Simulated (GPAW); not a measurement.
# Screening of a field by SbI3 monolayer, part 2 of 2

How does SbI3 monolayer screen a perpendicular field?

GPAW 26.7.0; GPAW, PAW setups; layer in a repeated cell with vacuum, relaxation of atoms and in-plane cell (the session's first sound run).

So far, dipole along the normal (e·Å): step 2 (relaxing the atoms) -1.8e-4; step 3 (plane waves, PBE) -8.9e-4; step 4 (In a field) -0.317; step 5 (field on) -0.158.

### Step 7. Field on

run.py reads:

```python
import json
import numpy as np
from ase import Atoms
from gpaw import GPAW, PW
from gpaw.external import ConstantElectricField

slab = Atoms(
    ['I', 'I', 'I', 'Sb', 'Sb', 'I', 'I', 'I'],
    positions=[
        [4.95158, -0.00000, 8.00000],
        [-2.47579, 4.28820, 8.00000],
        [1.35459, 2.34622, 8.00000],
        [-0.00000, 4.42294, 9.79033],
        [3.83039, 2.21148, 9.79033],
        [2.70918, -0.00000, 11.58066],
        [-1.35459, 2.34622, 11.58066],
        [2.47579, 4.28820, 11.58066]],
    cell=[[7.66077, -0.0, 0.0], [-3.83038, 6.63442, 0.0], [0.0, 0.0, 19.5807]],
    pbc=[True, True, False])

slab.calc = GPAW(mode=PW(400), xc='PBE', kpts={'size': (6, 6, 1), 'gamma': True},
                 occupations={'name': 'fermi-dirac', 'width': 0.05}, nbands='160%',
                 convergence={'density': 1e-05}, maxiter=200,
                 poissonsolver={'dipolelayer': 'xy'},
                 external=ConstantElectricField(0.05, [0, 0, 1]),
                 symmetry={'tolerance': 1e-3}, txt='slab.txt')
result = {}
energy = slab.get_potential_energy()
fermi = slab.calc.get_fermi_level()
v = slab.calc.get_electrostatic_potential().mean((0, 1)) - fermi
n = slab.calc.get_pseudo_density().mean((0, 1))
L = slab.cell[2, 2]
z = np.arange(len(v)) * L / len(v)
low, high = slab.positions[:, 2].min(), slab.positions[:, 2].max()
below, above = np.interp([low - 5.8, high + 5.8], z, v)
slopes = [np.interp(x, z, np.gradient(v, z)) for x in (low - 5.8, high + 5.8)]
eps = np.array([[slab.calc.get_eigenvalues(k, s) for k in range(len(slab.calc.get_ibz_k_points()))]
                for s in range(slab.calc.get_number_of_spins())]) - fermi
top, bottom = eps[eps < 0].max(), eps[eps > 0].min()
dipole = slab.get_dipole_moment()[2]
print(f'energy {energy:.4f} eV, Fermi level {fermi:.4f} eV, dipole {dipole:.5f} e A')
print(f'potential 5.8 A off the faces, from the Fermi level: lower {below:.4f} eV, upper {above:.4f} eV')
print(f'slope of the potential there: lower {slopes[0]:.5f}, upper {slopes[1]:.5f} eV/A')
print(f'nearest levels on the mesh: {top:.4f} and {bottom:.4f} eV')
print('magnetic moment', round(slab.get_magnetic_moment(), 3))
result.update(energy=energy, fermi=fermi, dipole=dipole, below=below, above=above, slopes=slopes, edges=[top, bottom],
              z=z.tolist(), v=v.tolist(), n=n.tolist(), positions=slab.positions.tolist(),
              forces=slab.get_forces(apply_constraint=False).tolist(), moments=slab.get_magnetic_moments().tolist())
json.dump(result, open('result.json', 'w'))
```

The run is started by

```sh
$ OMP_NUM_THREADS=1 OPENBLAS_NUM_THREADS=1 python run.py
```

Wall time 5.8 min (1 thread of Arm Neoverse V2, shared host); peak memory 0.82 GiB.

Electrostatic potential energy of an electron (without an applied field's), less the Fermi level, planar mean against z:

z (Å), electrostatic potential energy of an electron (without an applied field's), less the Fermi level, planar mean (eV) and a bar from the least value:
```
      0.0        5.1 ##############################
      0.5        5.2 ##############################
      1.0        5.2 ##############################
      1.5        5.2 ##############################
      2.0        5.2 ##############################
      2.5        5.2 ##############################
      3.0        5.2 ##############################
      3.5        5.2 ##############################
      4.0        5.2 ##############################
      4.5        5.2 ##############################
      5.0        5.2 ##############################
      5.5        5.2 ##############################
      6.0        5.1 ##############################
      6.5        4.7 #############################
      7.0        2.8 ##########################
      7.5       -3.9 ##############
      8.0      -11.9 
      8.5       -4.9 ############
      9.0       -0.7 ####################
      9.5       -4.4 #############
     10.0       -5.2 ############
     10.5       -0.9 ###################
     11.0       -3.7 ##############
     11.5      -11.9 
     12.0       -5.8 ###########
     12.5        1.9 ########################
     13.0        4.3 ############################
     13.5        4.8 #############################
     14.0        4.9 #############################
     14.5        4.9 #############################
     15.0        5.0 ##############################
     15.5        5.0 ##############################
     16.0        5.0 ##############################
     16.5        5.0 ##############################
     17.0        5.0 ##############################
     17.5        5.0 ##############################
     18.0        5.0 ##############################
     18.5        5.0 ##############################
     19.0        5.0 ##############################
```

### Step 8. In a field

Changes to run.py since step 7:

```diff
@@ -24,3 +24,3 @@
                  poissonsolver={'dipolelayer': 'xy'},
-                 external=ConstantElectricField(0.05, [0, 0, 1]),
+                 external=ConstantElectricField(0.1, [0, 0, 1]),
                  symmetry={'tolerance': 1e-3}, txt='slab.txt')
```

Run time: 5.8 min. Hardware: 1 thread; peak memory 0.82 GiB.

The dipole is now 0.158 e Å, against -8.9e-4 in the run without a field.

### Step 9. In a field

Changes to run.py since step 8:

```diff
@@ -24,3 +24,3 @@
                  poissonsolver={'dipolelayer': 'xy'},
-                 external=ConstantElectricField(0.1, [0, 0, 1]),
+                 external=ConstantElectricField(0.2, [0, 0, 1]),
                  symmetry={'tolerance': 1e-3}, txt='slab.txt')
```

Elapsed: 5.8 min, on 1 thread; peak memory 0.82 GiB.

The dipole is now 0.317 e Å, against -8.9e-4 in the run without a field.

### Step 10. Field on

Changes to run.py since step 9:

```diff
@@ -24,3 +24,3 @@
                  poissonsolver={'dipolelayer': 'xy'},
-                 external=ConstantElectricField(0.2, [0, 0, 1]),
+                 external=ConstantElectricField(0.3, [0, 0, 1]),
                  symmetry={'tolerance': 1e-3}, txt='slab.txt')
```

It took 5.3 min on 1 thread; peak memory 0.82 GiB.

Table of electrostatic potential energy of an electron (without an applied field's), less the Fermi level, planar mean by z:

z (Å), electrostatic potential energy of an electron (without an applied field's), less the Fermi level, planar mean (eV) and a bar from the least value:
```
        0        5.1 #############################
        1        5.9 ##############################
        2        5.9 ##############################
        3        5.9 ##############################
        4        5.9 ##############################
        5        5.9 ##############################
        6        5.8 ##############################
        7        3.4 ##########################
        8      -11.5 
        9       -0.5 ###################
       10       -5.3 ###########
       11       -4.0 #############
       12       -6.3 #########
       13        3.6 ##########################
       14        4.2 ###########################
       15        4.2 ###########################
       16        4.2 ###########################
       17        4.2 ###########################
       18        4.2 ###########################
       19        4.2 ###########################
```

The dipole is now 0.476 e Å, against -8.9e-4 in the run without a field.

### Step 11. The series

The members are put on one axis.

This step: induced dipole against applied field (GPAW 26.7.0).

Dipole along the normal against field:

| field (V/Å) | dipole along the normal (e·Å) |
| --- | --- |
| -0.200 | -0.317 |
| -0.100 | -0.158 |
| -0.050 | -0.0792 |
| 0.000 | -8.9e-4 |
| 0.050 | 0.0792 |
| 0.100 | 0.158 |
| 0.200 | 0.317 |
| 0.300 | 0.476 |

### Step 12. A changed run

One more run, with changed settings.

This step: GPAW, PAW setups; slab in vacuum (GPAW 26.7.0).

Changes to run.py since step 10:

```diff
@@ -3,4 +3,3 @@
 from ase import Atoms
-from gpaw import GPAW, PW
-from gpaw.external import ConstantElectricField
+from gpaw import GPAW
 
@@ -20,7 +19,6 @@
 
-slab.calc = GPAW(mode=PW(400), xc='PBE', kpts={'size': (6, 6, 1), 'gamma': True},
+slab.calc = GPAW(mode='fd', h=0.4, xc='PBE', kpts={'size': (6, 6, 1), 'gamma': True},
                  occupations={'name': 'fermi-dirac', 'width': 0.05}, nbands='160%',
-                 convergence={'density': 1e-05}, maxiter=200,
+                 convergence={'density': 1e-05}, maxiter=50,
                  poissonsolver={'dipolelayer': 'xy'},
-                 external=ConstantElectricField(0.3, [0, 0, 1]),
                  symmetry={'tolerance': 1e-3}, txt='slab.txt')
```

The job ended after 80 s (1 thread; peak memory 0.27 GiB).

The run finished. A setting was moved off its sound value on purpose, so it serves as a test and not as the result.

The fault put into the input: a grid far too coarse (mode = "fd" and h = 0.4).

The two runs compared:

| quantity | this run | sound run | difference |
| --- | --- | --- | --- |
| upper work function (eV) | 5.0387 | 5.0938 | -0.0551 |
| lower work function (eV) | 5.0335 | 5.0886 | -0.0551 |
| upper ionisation energy (eV) | 6.2814 | 6.2679 | 0.0135 |

One result that differs is the lower work function, 5.03 eV against 5.09 eV.

### Step 13. What came out

```
work function, upper and lower face (Fermi level placed in the gap by the smearing) : 5.094 and 5.089 eV
ionisation energy from the upper face (highest filled level on the mesh)            : 6.27 eV
electron affinity from the upper face (lowest empty Kohn-Sham level on the mesh)    : 4.03 eV
dipole along the normal                                                             : -8.9e-4 e Å, near the numerical noise
induced dipole per field                                                            : 1.59 e Å per V/Å
out-of-plane polarisability per area, α/(ε0 A)                                      : 5.64 Å
```

In words: The field induces 1.59 e Å per V/Å, a polarisable thickness α/(ε0 A) of 5.64 Å beside 3.58 Å between the outermost nuclei. A perfect conductor would give the distance between its two image planes; a dielectric of thickness t gives t(1 - 1/ε). The levels nearest the Fermi level on the mesh lie 2.24 eV apart, so the slab is gapped there: the smearing puts the Fermi level inside the gap, and from either face the ionisation energy is the work function plus 1.2 eV. Both are Kohn-Sham levels on the mesh, and semilocal gaps are too small, so the affinity tends to come out too large and the ionisation energy too small. The induced dipole is linear in the field over this range. The starting lattice was a guess from atomic radii; the relaxation moved it by 11 %. With elements this heavy, spin-orbit coupling can move band edges by tenths of an eV. The small printed dipole stands for a step of 3.2 meV from the lower to the upper face, and the probes find 5.2 meV; values this small are near the numerical noise of both. The layer's cell and atoms come from the relaxation; spin-orbit coupling and temperature are left out.

[Logs are printed without paths, hosts, clocks, repeated set-up lines and the standing remarks that a program may print on its own settings, such as how far it seeks lower states.]

[Hosts, paths, dates, database ids (printed as entryN), source tags and the programs' standing remarks are cut or masked in the printed files.]
